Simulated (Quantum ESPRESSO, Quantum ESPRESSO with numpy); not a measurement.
# Band extrema and thermoelectric coefficients of AlIn3As4 (ordered alloy, x = 0.75, cubic ordering, run in its primitive cell, cell built by hand), part 6 of 7

Wanted: the gap, valleys, effective masses and constant-relaxation-time transport of AlIn3As4 (ordered alloy, x = 0.75, cubic ordering, run in its primitive cell, cell built by hand).

Quantum ESPRESSO 7.5; DFT PBEsol, scalar-relativistic, plane waves, GBRV ultrasoft pseudopotentials.

So far, gap on the ground-state mesh (eV): step 2 (a first look on a coarse mesh) 0.152; step 3 (relaxing the structure) 0.207. The relaxed cell has a = 5.969 Å (conventional setting).

The structure was built from a prototype and need not be the compound's stable phase.

## 7. Effective masses

The curvature is taken from levels at small steps around each extremum, in 13 directions and at two step lengths.

Input file bands.in:

```
 &control
  verbosity = 'high'
    calculation='bands',
    prefix='x',
    outdir='./tmp',
    pseudo_dir='./pseudo',
 /
 &system
  nbnd = 45
    ibrav=0,
    nat=8,
    ntyp=3,
    ecutwfc=40.0,
    ecutrho=240.0,
    occupations='smearing',
    smearing='gaussian',
    degauss=0.002,
 /
 &electrons
  diago_full_acc = .true.
  diago_thr_init = 1.0d-9
    conv_thr=1.0d-12,
    mixing_beta=0.7,
    electron_maxstep=100,
 /
ATOMIC_SPECIES
 In    114.8180  In.upf
 Al     26.9815  Al.upf
 As     74.9216  As.upf
CELL_PARAMETERS angstrom
     5.968711049    0.000000000    0.000000000
     0.000000000    5.968711049    0.000000000
     0.000000000    0.000000000    5.968711049
ATOMIC_POSITIONS crystal
 In     0.000000000   0.000000000   0.500000000
 In     0.000000000   0.500000000   0.000000000
 In     0.500000000   0.000000000   0.000000000
 Al     0.500000000   0.500000000   0.500000000
 As     0.260471011   0.260471011   0.739528989
 As     0.260471011   0.739528989   0.260471011
 As     0.739528989   0.260471011   0.260471011
 As     0.739528989   0.739528989   0.739528989
K_POINTS crystal
 159
   0.000000000  0.000000000  0.000000000 1
   0.007599599  0.000000000  0.000000000 1
   0.000000000  0.007599599  0.000000000 1
   0.000000000  0.000000000  0.007599599 1
   0.005373728  0.005373728  0.000000000 1
   0.005373728 -0.005373728  0.000000000 1
   0.005373728  0.000000000  0.005373728 1
   0.005373728  0.000000000 -0.005373728 1
      [... 151 more points cut here ...]
```

Run with:

```bash
$ OMP_NUM_THREADS=1 mpirun -n 4 pw.x -nk 4 -in bands.in > bands.out
```

What it wrote:

```text
[banner, memory and clock lines left out]
Program PWSCF v.7.5

     Atomic positions and unit cell read from directory:
     ./tmp/x.save/

     Message from routine setup:
     using ibrav=0 with symmetry is DISCOURAGED, use correct ibrav instead

     G-vector sticks info

     bravais-lattice index     =            0
     lattice parameter (alat)  =      11.2792  a.u.
     unit-cell volume          =    1434.9549 (a.u.)^3
     number of atoms/cell      =            8
     number of atomic types    =            3
     number of electrons       =        62.00
     number of Kohn-Sham states=           45
     kinetic-energy cutoff     =      40.0000  Ry
     charge density cutoff     =     240.0000  Ry
     Exchange-correlation= SLA  PW   PSX  PSC
                           (   1   4  10   8   0   0   0)

     celldm(1)=  11.279229  celldm(2)=   0.000000  celldm(3)=   0.000000
     celldm(4)=   0.000000  celldm(5)=   0.000000  celldm(6)=   0.000000

     crystal axes: (cart. coord. in units of alat)
               a(1) = (   1.000000   0.000000   0.000000 )
               a(2) = (   0.000000   1.000000   0.000000 )
               a(3) = (   0.000000   0.000000   1.000000 )

     reciprocal axes: (cart. coord. in units 2 pi/alat)
               b(1) = (  1.000000  0.000000  0.000000 )
               b(2) = (  0.000000  1.000000  0.000000 )
               b(3) = (  0.000000  0.000000  1.000000 )

     PseudoPot. # 1 for In read from file:
     ./pseudo/In.upf
     Pseudo is Ultrasoft + core correction, Zval = 13.0
     Using radial grid of  889 points,  6 beta functions with:
                l(1) =   0
                l(2) =   0
                l(3) =   1
                l(4) =   1
                l(5) =   2
                l(6) =   2
     Q(r) pseudized with  6 coefficients,  rinner =    1.400   1.400   1.400
                                                       1.400   1.400

     PseudoPot. # 2 for Al read from file:
     ./pseudo/Al.upf
     Pseudo is Ultrasoft + core correction, Zval =  3.0
     Using radial grid of  893 points,  3 beta functions with:
                l(1) =   0
                l(2) =   1
                l(3) =   2
     Q(r) pseudized with  8 coefficients,  rinner =    0.900   0.900   0.900
                                                       0.900   0.900

     PseudoPot. # 3 for As read from file:
     ./pseudo/As.upf
     Pseudo is Ultrasoft + core correction, Zval =  5.0
     Using radial grid of  875 points,  6 beta functions with:
                l(1) =   0
                l(2) =   0
                l(3) =   1
                l(4) =   1
                l(5) =   2
                l(6) =   2
     Q(r) pseudized with  8 coefficients,  rinner =    1.300   1.300   1.300
                                                       1.300   1.300

     atomic species   valence    mass     pseudopotential
     In               13.00   114.81800     In( 1.00)
     Al                3.00    26.98150     Al( 1.00)
     As                5.00    74.92160     As( 1.00)

     24 Sym. Ops. (no inversion) found

   Cartesian axes

     site n.     atom                  positions (alat units)
         1        In     tau(   1) = (   0.0000000   0.0000000   0.5000000  )
         2        In     tau(   2) = (   0.0000000   0.5000000   0.0000000  )
         3        In     tau(   3) = (   0.5000000   0.0000000   0.0000000  )
         4        Al     tau(   4) = (   0.5000000   0.5000000   0.5000000  )
         5        As     tau(   5) = (   0.2604710   0.2604710   0.7395290  )
         6        As     tau(   6) = (   0.2604710   0.7395290   0.2604710  )
         7        As     tau(   7) = (   0.7395290   0.2604710   0.2604710  )
         8        As     tau(   8) = (   0.7395290   0.7395290   0.7395290  )

   Crystallographic axes

     site n.     atom                  positions (cryst. coord.)
         1        In     tau(   1) = (  0.0000000  0.0000000  0.5000000  )
         2        In     tau(   2) = (  0.0000000  0.5000000  0.0000000  )
         3        In     tau(   3) = (  0.5000000  0.0000000  0.0000000  )
         4        Al     tau(   4) = (  0.5000000  0.5000000  0.5000000  )
         5        As     tau(   5) = (  0.2604710  0.2604710  0.7395290  )
         6        As     tau(   6) = (  0.2604710  0.7395290  0.2604710  )
         7        As     tau(   7) = (  0.7395290  0.2604710  0.2604710  )
         8        As     tau(   8) = (  0.7395290  0.7395290  0.7395290  )

     number of k points=   159  Gaussian smearing, width (Ry)=  0.0020
                       cart. coord. in units 2pi/alat
        k(    1) = (   0.0000000   0.0000000   0.0000000), wk =   0.0125786
        k(    2) = (   0.0075996   0.0000000   0.0000000), wk =   0.0125786
        k(    3) = (   0.0000000   0.0075996   0.0000000), wk =   0.0125786
        k(    4) = (   0.0000000   0.0000000   0.0075996), wk =   0.0125786
        k(    5) = (   0.0053737   0.0053737   0.0000000), wk =   0.0125786
        k(    6) = (   0.0053737  -0.0053737   0.0000000), wk =   0.0125786
        [...]

                       cryst. coord.
        k(    1) = (   0.0000000   0.0000000   0.0000000), wk =   0.0125786
        k(    2) = (   0.0075996   0.0000000   0.0000000), wk =   0.0125786
        k(    3) = (   0.0000000   0.0075996   0.0000000), wk =   0.0125786
        k(    4) = (   0.0000000   0.0000000   0.0075996), wk =   0.0125786
        k(    5) = (   0.0053737   0.0053737   0.0000000), wk =   0.0125786
        k(    6) = (   0.0053737  -0.0053737   0.0000000), wk =   0.0125786
        [...]

     Dense  grid:    90087 G-vectors     FFT dimensions: (  60,  60,  60)

     Smooth grid:    49029 G-vectors     FFT dimensions: (  45,  45,  45)

     Dynamical RAM for                 wfc:       4.21 MB

     Dynamical RAM for     wfc (w. buffer):       4.21 MB

     Dynamical RAM for           str. fact:       4.12 MB

     Dynamical RAM for           local pot:       0.00 MB

     Dynamical RAM for          nlocal pot:      12.63 MB

     Dynamical RAM for                qrad:       3.73 MB

     Dynamical RAM for          rho,v,vnew:       9.07 MB

     Dynamical RAM for           G-vectors:       5.53 MB

     Dynamical RAM for          h,s,v(r/c):       0.37 MB

     Dynamical RAM for          <psi|beta>:       0.09 MB

     Dynamical RAM for                 psi:       8.42 MB

     Dynamical RAM for                hpsi:       8.42 MB

     Dynamical RAM for                spsi:       8.42 MB

     Dynamical RAM for      wfcinit/wfcrot:       8.46 MB

     Dynamical RAM for           addusdens:      66.32 MB

     The potential is recalculated from file :
     ./tmp/x.save/charge-density

     Starting wfcs are   47 randomized atomic wfcs

     Band Structure Calculation
     Davidson diagonalization with overlap

     Computing kpt #:     1  of    40 on this pool

     Computing kpt #:     2  of    40 on this pool

     Computing kpt #:     3  of    40 on this pool

     Computing kpt #:     4  of    40 on this pool

     Computing kpt #:     5  of    40 on this pool

     Computing kpt #:     6  of    40 on this pool

     Computing kpt #:     7  of    40 on this pool

     Computing kpt #:     8  of    40 on this pool

     Computing kpt #:     9  of    40 on this pool

     Computing kpt #:    10  of    40 on this pool

     Computing kpt #:    11  of    40 on this pool

     Computing kpt #:    12  of    40 on this pool

     Computing kpt #:    13  of    40 on this pool

     Computing kpt #:    14  of    40 on this pool

     Computing kpt #:    15  of    40 on this pool

     Computing kpt #:    16  of    40 on this pool

[...]
Computing kpt #:    33  of    40 on this pool

     Computing kpt #:    34  of    40 on this pool

     Computing kpt #:    35  of    40 on this pool

     Computing kpt #:    36  of    40 on this pool

     Computing kpt #:    37  of    40 on this pool

     Computing kpt #:    38  of    40 on this pool

     Computing kpt #:    39  of    40 on this pool

     Computing kpt #:    40  of    40 on this pool

     ethr =  1.00E-09,  avg # of iterations = 73.2

     End of band structure calculation

          k = 0.0000 0.0000 0.0000 (  6043 PWs)   bands (ev):

    -8.3237  -8.3237  -8.3237  -8.1606  -8.1606  -8.1606  -8.1168  -8.1041
    -8.1041  -8.1041  -8.0805  -8.0805  -8.0623  -8.0623  -8.0292  -5.8005
    -3.8157  -3.8157  -3.8157   0.2960   0.2960   0.3102   3.6546   3.6546
     3.6546   3.8531   3.8531   3.8531   5.9919   5.9919   5.9919   6.1991
     7.5606   7.5606   7.5606   7.7660   7.7660   8.6791  10.0135  10.0135
    10.0135  13.6594  15.1984  15.1984  15.1984

          k = 0.0076 0.0000 0.0000 (  6079 PWs)   bands (ev):

    -8.3239  -8.3239  -8.3238  -8.1606  -8.1606  -8.1606  -8.1169  -8.1043
    -8.1043  -8.1041  -8.0806  -8.0805  -8.0623  -8.0623  -8.0293  -5.8003
    -3.8162  -3.8157  -3.8157   0.2961   0.2965   0.3105   3.6542   3.6544
     3.6544   3.8525   3.8530   3.8530   5.9773   5.9915   5.9915   6.2137
     7.5608   7.5614   7.5614   7.7666   7.7672   8.6798  10.0126  10.0143
    10.0143  13.6607  15.1894  15.1958  15.1958

          k = 0.0000 0.0076 0.0000 (  6079 PWs)   bands (ev):

    -8.3239  -8.3239  -8.3238  -8.1606  -8.1606  -8.1606  -8.1169  -8.1043
    -8.1043  -8.1041  -8.0806  -8.0805  -8.0623  -8.0623  -8.0293  -5.8003
    -3.8162  -3.8157  -3.8157   0.2961   0.2965   0.3105   3.6542   3.6544
     3.6544   3.8525   3.8530   3.8530   5.9773   5.9915   5.9915   6.2137
     7.5608   7.5614   7.5614   7.7666   7.7672   8.6798  10.0126  10.0143
    10.0143  13.6607  15.1894  15.1958  15.1958

          k = 0.0000 0.0000 0.0076 (  6079 PWs)   bands (ev):

    -8.3239  -8.3239  -8.3238  -8.1606  -8.1606  -8.1606  -8.1169  -8.1043
    -8.1043  -8.1041  -8.0806  -8.0805  -8.0623  -8.0623  -8.0293  -5.8003
    -3.8162  -3.8157  -3.8157   0.2961   0.2965   0.3105   3.6542   3.6544
     3.6544   3.8525   3.8530   3.8530   5.9773   5.9915   5.9915   6.2137
     7.5608   7.5614   7.5614   7.7666   7.7672   8.6798  10.0126  10.0143
    10.0143  13.6607  15.1894  15.1958  15.1958

     [... levels at further points cut ...]
          k = 0.0165-0.0165-0.0165 (  6097 PWs)   bands (ev):

    -8.3239  -8.3237  -8.3237  -8.1610  -8.1606  -8.1606  -8.1169  -8.1045
    -8.1045  -8.1044  -8.0806  -8.0806  -8.0624  -8.0624  -8.0295  -5.7977
    -3.8178  -3.8178  -3.8175   0.3001   0.3001   0.3143   3.6466   3.6541
     3.6541   3.8462   3.8462   3.8559   5.8528   5.9896   5.9896   6.3299
     7.5686   7.5693   7.5693   7.7782   7.7782   8.6892  10.0137  10.0193
    10.0193  13.6776  15.1327  15.1327  15.1710

     XML data file, pseudopotentials, collected wavefunctions
```

Wall time 4.6 min (4 MPI ranks of Arm Neoverse V1, shared host); peak memory 0.13 GiB; 18 min of CPU time.

Numbers from this step:

* gap: 0.2072 eV
* least direct gap at the extrema: 0.2072 eV

Principal masses from central differences at 0.008 and 0.03 1/Å; none where several bands meet, where no mass tensor could be fitted or where the gap at the point is too small for a parabola; 0.04 and 0.08 1/Å away from Γ, extrapolated to zero step, since the plane-wave count jumps with k. Band extrema:

| band | point | k1 | k2 | k3 | valleys in the zone | degeneracy | E - E_VBM (eV) | direct gap there (eV) | m1 (m_e) | m2 (m_e) | m3 (m_e) | DOS mass of one valley (m_e) | conductivity mass (m_e) | non-parabolicity (1/eV) |
| --- | --- | --- | --- | --- | --- | --- | --- | --- | --- | --- | --- | --- | --- | --- |
| conduction | Γ | 0 | 0 | 0 | 1 | 1 | 0.2072 | 0.2072 | 0.0168 | 0.0168 | 0.0168 | 0.0168 | 0.0168 | 4.2 |
| conduction | R | -0.5 | -0.5 | -0.5 | 1 | 3 | 1.067 | 1.76 | - | - | - | - | - | - |
| valence | Γ | 0 | 0 | 0 | 1 | 3 | 0 | 0.2072 | - | - | - | - | - | - |

Cartesian directions of the cell. Directional masses, by row:

```
      band  point  branch from the edge  offset from the edge (eV)  m along 100 (m_e)  m along 010 (m_e)  m along 001 (m_e)  m along 110 (m_e)  m along 101 (m_e)  m along 011 (m_e)  m along 111 (m_e)
conduction      Γ                     1                          0             0.0168             0.0168             0.0168             0.0168             0.0168             0.0168             0.0168
conduction      R                     1                          0              0.173              0.173              0.173              0.296              0.296              0.296              0.395
conduction      R                     2                          0              0.142              0.142              0.142              0.143              0.143              0.143              0.116
conduction      R                     3                          0              0.142              0.142              0.142              0.106              0.106              0.106              0.116
   valence      Γ                     1                          0              0.554              0.554              0.554               9.19               9.19               9.19               1.49
   valence      Γ                     2                          0              0.554              0.554              0.554              0.555              0.555              0.555               1.49
   valence      Γ                     3                          0             0.0167             0.0167             0.0167             0.0163             0.0163             0.0163             0.0161
```

The band alignment (eV, zero at the valence-band maximum):

|  | energy (eV) |
| --- | --- |
| conduction Γ | 0.21 |
| conduction R | 1.07 |
| conduction R | 1.07 |
| conduction R | 1.07 |
| valence Γ | 0.00 |
| valence Γ | 0.00 |
| valence Γ | 0.00 |

The refined gap is 0.207 eV, within a few meV of the value on the ground-state mesh. The valence top is threefold here, which spin–orbit coupling would split.

## 8. Boltzmann transport at constant relaxation time

The bands are interpolated by star functions and summed on a fine mesh. With rigid bands and one relaxation time τ, the Seebeck coefficient is free of τ and the conductivities scale with it.

This step: DFT PBEsol, scalar-relativistic, plane waves, GBRV ultrasoft pseudopotentials (Quantum ESPRESSO with numpy post-processing).

Numbers from this step:

```yaml
hole_density_of_states_mass_at_300_k: 1.75 m_e, all valleys
electron_density_of_states_mass_at_300_k: 0.052 m_e, all valleys; rough where light
gap_used: 0.2072 eV
```

[end of part 6 of 7]

[Launcher and loader lines and one remark on files are left out of these logs.]

[Logs are printed without paths, hosts, clocks, repeated set-up lines and the standing remarks that a program may print on its own settings, such as how far it seeks lower states.]

[Hosts, paths, dates, database ids (printed as entryN), source tags and the programs' standing remarks are cut or masked in the printed files.]
